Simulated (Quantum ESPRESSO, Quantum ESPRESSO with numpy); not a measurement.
# AlGa3P4 (ordered alloy, x = 0.75, cubic ordering, run in its primitive cell, cell built by hand): band edges, effective masses and transport, part 7 of 8

Aim: where do the bands of AlGa3P4 (ordered alloy, x = 0.75, cubic ordering, run in its primitive cell, cell built by hand) have their extrema, how heavy are electrons and holes, and what Seebeck coefficient follows?

Quantum ESPRESSO 7.5; DFT PBEsol, scalar-relativistic, plane waves, GBRV ultrasoft pseudopotentials.

So far. Step 4 (Ground state): At this level the gap is 1.51 eV on the k-mesh of the self-consistent run, which can miss the band edges. Step 6 (Bands along a path): The path shows an indirect gap of 1.47 eV (valence top at Γ, conduction bottom between Γ and X). The least direct gap is 1.51 eV. The relaxed cell has a = 5.440 Å (conventional setting).

The structure was built from a prototype and need not be the compound's stable phase.

## Step 9: Effective masses

Central differences along 13 directions give the curvature at each extremum. Two step lengths are used, which the caption names.

Input file bands.in:

```
&CONTROL
  verbosity = 'high'
  calculation = 'bands'
  prefix      = 'x'
  outdir      = './tmp'
  pseudo_dir  = './pseudo'
/
&SYSTEM
  nbnd = 54
  ibrav       = 0
  nat         = 8
  ntyp        = 3
  ecutwfc     = 45.0
  ecutrho     = 270.0
  occupations = 'fixed'
/
&ELECTRONS
  diago_full_acc = .true.
  diago_thr_init = 1.0d-9
  conv_thr         = 1.0d-12
  mixing_beta      = 0.7
  electron_maxstep = 100
/
ATOMIC_SPECIES
 Ga     69.7230  Ga.upf
 Al     26.9815  Al.upf
 P      30.9738  P.upf
CELL_PARAMETERS angstrom
     5.440053927    0.000000000    0.000000000
     0.000000000    5.440053927    0.000000000
     0.000000000    0.000000000    5.440053927
ATOMIC_POSITIONS crystal
 Ga     0.000000000   0.000000000   0.500000000
 Ga     0.000000000   0.500000000   0.000000000
 Ga     0.500000000   0.000000000   0.000000000
 Al     0.500000000   0.500000000   0.500000000
 P      0.249873399   0.249873399   0.750126601
 P      0.249873399   0.750126601   0.249873399
 P      0.750126601   0.249873399   0.249873399
 P      0.750126601   0.750126601   0.750126601
K_POINTS crystal
 159
   0.000000000  0.000000000  0.109087491 1
   0.034632459  0.000000000  0.109087491 1
   0.000000000  0.034632459  0.109087491 1
   0.000000000  0.000000000  0.143719950 1
   0.024488847  0.024488847  0.109087491 1
   0.024488847 -0.024488847  0.109087491 1
   0.024488847  0.000000000  0.133576337 1
   0.024488847  0.000000000  0.084598644 1
      [... 151 more points cut here ...]
```

Run with:

```console
OMP_NUM_THREADS=1 mpirun -n 4 pw.x -nk 4 -in bands.in > bands.out
```

The log of the run:

```text
[banner, memory and clock lines left out]
Program PWSCF v.7.5

     Atomic positions and unit cell read from directory:
     ./tmp/x.save/

     Message from routine setup:
     using ibrav=0 with symmetry is DISCOURAGED, use correct ibrav instead

     G-vector sticks info

     bravais-lattice index     =            0
     lattice parameter (alat)  =      10.2802  a.u.
     unit-cell volume          =    1086.4412 (a.u.)^3
     number of atoms/cell      =            8
     number of atomic types    =            3
     number of electrons       =        80.00
     number of Kohn-Sham states=           54
     kinetic-energy cutoff     =      45.0000  Ry
     charge density cutoff     =     270.0000  Ry
     Exchange-correlation= SLA  PW   PSX  PSC
                           (   1   4  10   8   0   0   0)

     celldm(1)=  10.280212  celldm(2)=   0.000000  celldm(3)=   0.000000
     celldm(4)=   0.000000  celldm(5)=   0.000000  celldm(6)=   0.000000

     crystal axes: (cart. coord. in units of alat)
               a(1) = (   1.000000   0.000000   0.000000 )
               a(2) = (   0.000000   1.000000   0.000000 )
               a(3) = (   0.000000   0.000000   1.000000 )

     reciprocal axes: (cart. coord. in units 2 pi/alat)
               b(1) = (  1.000000  0.000000  0.000000 )
               b(2) = (  0.000000  1.000000  0.000000 )
               b(3) = (  0.000000  0.000000  1.000000 )

     PseudoPot. # 1 for Ga read from file:
     ./pseudo/Ga.upf
     Pseudo is Ultrasoft + core correction, Zval = 19.0
     Using radial grid of  871 points,  6 beta functions with:
                l(1) =   0
                l(2) =   0
                l(3) =   1
                l(4) =   1
                l(5) =   2
                l(6) =   2
     Q(r) pseudized with  8 coefficients,  rinner =    1.250   1.250   1.250
                                                       1.250   1.250

     PseudoPot. # 2 for Al read from file:
     ./pseudo/Al.upf
     Pseudo is Ultrasoft + core correction, Zval =  3.0
     Using radial grid of  893 points,  3 beta functions with:
                l(1) =   0
                l(2) =   1
                l(3) =   2
     Q(r) pseudized with  8 coefficients,  rinner =    0.900   0.900   0.900
                                                       0.900   0.900

     PseudoPot. # 3 for P  read from file:
     ./pseudo/P.upf
     Pseudo is Ultrasoft + core correction, Zval =  5.0
     Using radial grid of  903 points,  6 beta functions with:
                l(1) =   0
                l(2) =   0
                l(3) =   1
                l(4) =   1
                l(5) =   2
                l(6) =   2
     Q(r) pseudized with  8 coefficients,  rinner =    1.300   1.300   1.300
                                                       1.300   1.300

     atomic species   valence    mass     pseudopotential
     Ga               19.00    69.72300     Ga( 1.00)
     Al                3.00    26.98150     Al( 1.00)
     P                 5.00    30.97380     P ( 1.00)

     24 Sym. Ops. (no inversion) found

   Cartesian axes

     site n.     atom                  positions (alat units)
         1        Ga     tau(   1) = (   0.0000000   0.0000000   0.5000000  )
         2        Ga     tau(   2) = (   0.0000000   0.5000000   0.0000000  )
         3        Ga     tau(   3) = (   0.5000000   0.0000000   0.0000000  )
         4        Al     tau(   4) = (   0.5000000   0.5000000   0.5000000  )
         5        P      tau(   5) = (   0.2498734   0.2498734   0.7501266  )
         6        P      tau(   6) = (   0.2498734   0.7501266   0.2498734  )
         7        P      tau(   7) = (   0.7501266   0.2498734   0.2498734  )
         8        P      tau(   8) = (   0.7501266   0.7501266   0.7501266  )

   Crystallographic axes

     site n.     atom                  positions (cryst. coord.)
         1        Ga     tau(   1) = (  0.0000000  0.0000000  0.5000000  )
         2        Ga     tau(   2) = (  0.0000000  0.5000000  0.0000000  )
         3        Ga     tau(   3) = (  0.5000000  0.0000000  0.0000000  )
         4        Al     tau(   4) = (  0.5000000  0.5000000  0.5000000  )
         5        P      tau(   5) = (  0.2498734  0.2498734  0.7501266  )
         6        P      tau(   6) = (  0.2498734  0.7501266  0.2498734  )
         7        P      tau(   7) = (  0.7501266  0.2498734  0.2498734  )
         8        P      tau(   8) = (  0.7501266  0.7501266  0.7501266  )

     number of k points=   159
                       cart. coord. in units 2pi/alat
        k(    1) = (   0.0000000   0.0000000   0.1090875), wk =   0.0125786
        k(    2) = (   0.0346325   0.0000000   0.1090875), wk =   0.0125786
        k(    3) = (   0.0000000   0.0346325   0.1090875), wk =   0.0125786
        k(    4) = (   0.0000000   0.0000000   0.1437200), wk =   0.0125786
        k(    5) = (   0.0244888   0.0244888   0.1090875), wk =   0.0125786
        k(    6) = (   0.0244888  -0.0244888   0.1090875), wk =   0.0125786
        [...]

                       cryst. coord.
        k(    1) = (   0.0000000   0.0000000   0.1090875), wk =   0.0125786
        k(    2) = (   0.0346325   0.0000000   0.1090875), wk =   0.0125786
        k(    3) = (   0.0000000   0.0346325   0.1090875), wk =   0.0125786
        k(    4) = (   0.0000000   0.0000000   0.1437200), wk =   0.0125786
        k(    5) = (   0.0244888   0.0244888   0.1090875), wk =   0.0125786
        k(    6) = (   0.0244888  -0.0244888   0.1090875), wk =   0.0125786
        [...]

     Dense  grid:    81217 G-vectors     FFT dimensions: (  54,  54,  54)

     Smooth grid:    44059 G-vectors     FFT dimensions: (  45,  45,  45)

     Dynamical RAM for                 wfc:       4.56 MB

     Dynamical RAM for     wfc (w. buffer):       4.56 MB

     Dynamical RAM for           str. fact:       3.72 MB

     Dynamical RAM for           local pot:       0.00 MB

     Dynamical RAM for          nlocal pot:      11.41 MB

     Dynamical RAM for                qrad:       3.96 MB

     Dynamical RAM for          rho,v,vnew:       7.32 MB

     Dynamical RAM for           G-vectors:       4.98 MB

     Dynamical RAM for          h,s,v(r/c):       0.53 MB

     Dynamical RAM for          <psi|beta>:       0.11 MB

     Dynamical RAM for                 psi:       9.13 MB

     Dynamical RAM for                hpsi:       9.13 MB

     Dynamical RAM for                spsi:       9.13 MB

     Dynamical RAM for      wfcinit/wfcrot:       9.19 MB

     Dynamical RAM for           addusdens:      59.79 MB

     The potential is recalculated from file :
     ./tmp/x.save/charge-density

     Starting wfcs are   56 randomized atomic wfcs

     Band Structure Calculation
     Davidson diagonalization with overlap

     Computing kpt #:     1  of    40 on this pool

     Computing kpt #:     2  of    40 on this pool

     Computing kpt #:     3  of    40 on this pool

     Computing kpt #:     4  of    40 on this pool
     c_bands:  1 eigenvalues not converged

     Computing kpt #:     5  of    40 on this pool

     Computing kpt #:     6  of    40 on this pool

     Computing kpt #:     7  of    40 on this pool

     Computing kpt #:     8  of    40 on this pool

     Computing kpt #:     9  of    40 on this pool

     Computing kpt #:    10  of    40 on this pool

     Computing kpt #:    11  of    40 on this pool

     Computing kpt #:    12  of    40 on this pool

     Computing kpt #:    13  of    40 on this pool

     Computing kpt #:    14  of    40 on this pool

     Computing kpt #:    15  of    40 on this pool

     Computing kpt #:    16  of    40 on this pool

[...]
c_bands:  1 eigenvalues not converged

[...]
Computing kpt #:    33  of    40 on this pool
     c_bands:  1 eigenvalues not converged

     Computing kpt #:    34  of    40 on this pool

     Computing kpt #:    35  of    40 on this pool
     c_bands:  1 eigenvalues not converged

     Computing kpt #:    36  of    40 on this pool

     Computing kpt #:    37  of    40 on this pool

     Computing kpt #:    38  of    40 on this pool

     Computing kpt #:    39  of    40 on this pool
     c_bands:  1 eigenvalues not converged

     Computing kpt #:    40  of    40 on this pool
     c_bands:  1 eigenvalues not converged

     ethr =  1.00E-09,  avg # of iterations = 94.3

     End of band structure calculation

          k = 0.0000 0.0000 0.1091 (  5530 PWs)   bands (ev):

   -86.7160 -86.7159 -86.7159 -86.7158 -86.7157 -86.7157 -86.7143 -86.7142
   -86.7142  -7.4410  -7.4408  -7.4408  -7.3382  -7.3350  -7.3350  -7.2938
    -7.2938  -7.2916  -7.2907  -7.2771  -7.2759  -7.2452  -7.2441  -7.2355
    -5.2385  -2.5880  -2.3902  -2.3902   0.3317   0.4793   1.2274   4.3095
     4.3506   4.3506   4.3586   4.5131   4.5131   6.6504   6.8995   6.8995
     8.5073   8.7868   8.7868   8.8883   8.9351   9.2626   9.9365  10.8869
    11.2367  11.2367  15.9911  16.2356  16.4912  17.0987

          k = 0.0346 0.0000 0.1091 (  5535 PWs)   bands (ev):

   -86.7160 -86.7159 -86.7159 -86.7159 -86.7157 -86.7157 -86.7143 -86.7143
   -86.7142  -7.4413  -7.4407  -7.4402  -7.3386  -7.3350  -7.3349  -7.2940
    -7.2938  -7.2918  -7.2905  -7.2770  -7.2759  -7.2452  -7.2442  -7.2356
    -5.2334  -2.5866  -2.4098  -2.3897   0.3459   0.4866   1.2341   4.2355
     4.3374   4.3588   4.4301   4.4997   4.5044   6.5750   6.8841   6.9383
     8.5328   8.7506   8.7819   8.9210   8.9983   9.2873   9.9524  10.9080
    11.2221  11.2622  15.9898  16.2571  16.4537  16.9622

          k = 0.0000 0.0346 0.1091 (  5535 PWs)   bands (ev):

   -86.7160 -86.7159 -86.7159 -86.7159 -86.7157 -86.7157 -86.7143 -86.7143
   -86.7142  -7.4413  -7.4407  -7.4402  -7.3386  -7.3350  -7.3349  -7.2940
    -7.2938  -7.2918  -7.2905  -7.2770  -7.2759  -7.2452  -7.2442  -7.2356
    -5.2334  -2.5866  -2.4098  -2.3897   0.3459   0.4866   1.2341   4.2355
[...]
11.2221  11.2622  15.9898  16.2571  16.4537  16.9622

          k = 0.0000 0.0000 0.1437 (  5530 PWs)   bands (ev):

[...]
4.2804   4.2819   4.2819   4.5480   4.5480   6.4240   6.8062   6.8062
     8.5142   8.9531   8.9531   9.0066   9.1143   9.4469  10.1056  10.7892
    11.3740  11.3740  15.7199  16.3988  16.4672  16.8101

     [... levels at further points cut ...]
          k = 0.0150-0.0150-0.0150 (  5494 PWs)   bands (ev):

   -86.7159 -86.7159 -86.7158 -86.7156 -86.7156 -86.7155 -86.7141 -86.7141
   -86.7141  -7.4423  -7.4422  -7.4422  -7.3354  -7.3352  -7.3352  -7.2920
    -7.2914  -7.2914  -7.2913  -7.2774  -7.2774  -7.2441  -7.2441  -7.2346
    -5.2861  -2.4036  -2.4036  -2.4023   0.3147   0.3147   1.1358   4.4370
     4.4370   4.4482   4.4676   4.4778   4.4778   7.0017   7.0336   7.0336
     8.5538   8.5538   8.5566   8.6928   8.6928   8.9542   9.7031  11.0408
    11.0435  11.0435  15.9898  16.4520  16.4520  17.7054

     XML data file, pseudopotentials, collected wavefunctions
```

Elapsed: 2.8 min, on 4 MPI ranks of Intel Xeon 6975P-C (Granite Rapids), shared host; peak memory 0.13 GiB.

This step gave:

- gap: 1.470 eV
- least direct gap at the extrema: 1.512 eV

Principal masses from central differences at 0.008 and 0.03 1/Å; none where several bands meet, where no mass tensor could be fitted or where the gap at the point is too small for a parabola; 0.04 and 0.08 1/Å away from Γ, extrapolated to zero step, since the plane-wave count jumps with k. Band extrema:

```
      band     point   k1   k2      k3  valleys in the zone  degeneracy  E - E_VBM (eV)  direct gap there (eV)  m1 (m_e)  m2 (m_e)  m3 (m_e)  DOS mass of one valley (m_e)  conductivity mass (m_e)  non-parabolicity (1/eV)
conduction  Γ-X 0.22    0    0  0.1091                    6           1            1.47                  1.608     0.237     0.237     0.872                         0.366                    0.313                        -
conduction         R  0.5  0.5     0.5                    1           3           1.662                  2.652         -         -         -                             -                        -                        -
   valence         Γ    0    0       0                    1           3               0                  1.512         -         -         -                             -                        -                        -
```

Cartesian directions of the cell. Directional masses, by row:

| band | point | branch from the edge | offset from the edge (eV) | m along 100 (m_e) | m along 010 (m_e) | m along 001 (m_e) | m along 110 (m_e) | m along 101 (m_e) | m along 011 (m_e) | m along 111 (m_e) |
| --- | --- | --- | --- | --- | --- | --- | --- | --- | --- | --- |
| conduction | Γ-X 0.22 | 1 | 0 | 0.236 | 0.236 | 0.876 | 0.237 | 0.372 | 0.372 | 0.312 |
| conduction | R | 1 | 0 | 0.198 | 0.198 | 0.198 | 0.355 | 0.355 | 0.355 | 0.486 |
| conduction | R | 2 | 0 | 0.186 | 0.186 | 0.186 | 0.187 | 0.187 | 0.187 | 0.146 |
| conduction | R | 3 | 0 | 0.186 | 0.186 | 0.186 | 0.131 | 0.131 | 0.131 | 0.146 |
| valence | Γ | 1 | 0 | 0.42 | 0.42 | 0.42 | 3.81 | 3.81 | 3.81 | 1.03 |
| valence | Γ | 2 | 0 | 0.42 | 0.42 | 0.42 | 0.419 | 0.419 | 0.419 | 1.03 |
| valence | Γ | 3 | 0 | 0.132 | 0.132 | 0.132 | 0.103 | 0.103 | 0.103 | 0.096 |

The band alignment (eV, zero at the valence-band maximum):

```csv
,energy (eV)
conduction Γ-X 0.22,1.47
conduction R,1.66
conduction R,1.66
conduction R,1.66
valence Γ,0.00
valence Γ,0.00
valence Γ,0.00
```

The refined gap is 1.470 eV, 41 meV under the value on the ground-state mesh, which misses an extremum. The valence top is threefold here, which spin–orbit coupling would split.

## Step 10: Boltzmann transport at constant relaxation time

Boltzmann transport with one relaxation time: doping only moves the chemical potential, and τ drops out of the Seebeck and Hall coefficients.

This step: DFT PBEsol, scalar-relativistic, plane waves, GBRV ultrasoft pseudopotentials (Quantum ESPRESSO with numpy post-processing).

This step gave:

```yaml
hole_density_of_states_mass_at_300_k: 1.29 m_e, all valleys
electron_density_of_states_mass_at_300_k: 1.15 m_e, all valleys; rough where light
gap_used: 1.470 eV
```

[end of part 7 of 8]

[Launcher and loader lines and one remark on files are left out of these logs.]

[Logs are printed without paths, hosts, clocks, repeated set-up lines and the standing remarks that a program may print on its own settings, such as how far it seeks lower states.]

[Hosts, paths, dates, database ids (printed as entryN), source tags and the programs' standing remarks are cut or masked in the printed files.]
